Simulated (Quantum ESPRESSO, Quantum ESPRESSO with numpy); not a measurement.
# AlGaN2 (alloy, x = 0.5, one random ordering in a cell of 16 atoms, cell built by hand): Seebeck coefficient, 600 K against p-type doping, fitted and tested on a withheld row

The structure was built from a prototype and need not be the compound's stable phase.

System: AlGaN2 (alloy, x = 0.5, one random ordering in a cell of 16 atoms, cell built by hand), 4 Ga, 4 Al and 8 N in the cell, space group Ima2. Cell as run: a = 6.277, b = 6.277, c = 6.277 Å, angles 120.0, 120.0, 89.9°, 16 atoms.

Method: DFT PBEsol, scalar-relativistic, plane waves, GBRV ultrasoft pseudopotentials (Quantum ESPRESSO 7.5). Settings shared by all rows: cutoff 45 Ry. Semilocal functionals usually give gaps that are too small, and light masses that are too light along with them. Spin–orbit coupling is left out, which can shift and split bands of the heavier elements.

Mean of the diagonal.

Computed values, one withheld:

```tsv
p-type doping (cm⁻³)	Seebeck coefficient, 600 K (μV/K)
1.000e17	959.5
1.000e18	761.1
3.000e18	666.4
1.000e19	562.8
3.000e19	?
1.000e20	365.2
3.000e20	272.3
1.000e21	174.7
```

**Question.** Choose a law, fit it, and give the withheld Seebeck coefficient, 600 K (p-type doping = 3.000e19 cm⁻³).

**Law.** For a non-degenerate semiconductor the Seebeck coefficient moves by (k/e) ln 10 = 198 μV/K for each decade of carriers, a straight line in log10 n. Only rows with |S| over 200 μV/K (a picked bound, near the onset of degeneracy) and past any maximum of |S| are used. In symbols, S = c0 + c1 log10 n, with Seebeck coefficient, 600 K in μV/K.

**Fit.** Least squares on 6 rows: the means are 18.8257 for log10 n and 597.883 for the value; the sums about the means are Sxx = 8.27271 and Sxy = -1635.85. So c1 = Sxy/Sxx = -197.741 and c0 = 597.883 − c1 × 18.8257 = 4320.49.

```tsv
p-type doping (cm⁻³)	log10 n	computed	fit	computed − fit
1.000e17	17	959.5	958.89	0.61
1.000e18	18	761.1	761.15	-0.05
3.000e18	18.477	666.4	666.83	-0.43
1.000e19	19	562.8	563.41	-0.61
1.000e20	20	365.2	365.67	-0.47
3.000e20	20.477	272.3	271.35	0.95
```

The slope is -198 μV/K a decade, 100 % of the non-degenerate 198.

**Prediction.** At p-type doping = 3.000e19 cm⁻³, log10 n = 19.477, so the law predicts 469.09 μV/K. The computed value is 468.3 μV/K, 0.79 below the prediction (0.2 % of it). The row lies between fitted rows, so this is an interpolation. The miss is 1.3 times the rms residual of the fit, 0.59.

Measured cost of this study's runs, whether or not they are used above (Quantum ESPRESSO's pw.x, PBEsol, AlGaN2, 16 atoms, cutoff 45 Ry), all on 4 MPI ranks of Arm Neoverse V2, shared host:

| run | k-mesh | dense mesh | runs | wall time |
| --- | --- | --- | --- | --- |
| SCF | 4×4×4 | – | 2 | 85 s to 1.7 min each |
| cell relaxation | 4×4×4 | – | 1 | 14 min |
| states at fixed density | 8×8×8 | 8×8×8 | 1 | 5.9 min |
| bands at fixed density | – | – | 2 | 5.3 to 5.5 min each |

Each time is that of one step. Some steps read the files of earlier runs, which need not all be listed here.

[Launcher and loader lines and one remark on files are left out of these logs.]

[Logs are printed without paths, hosts, clocks, repeated set-up lines and the standing remarks that a program may print on its own settings, such as how far it seeks lower states.]

[Hosts, paths, dates, database ids (printed as entryN), source tags and the programs' standing remarks are cut or masked in the printed files.]
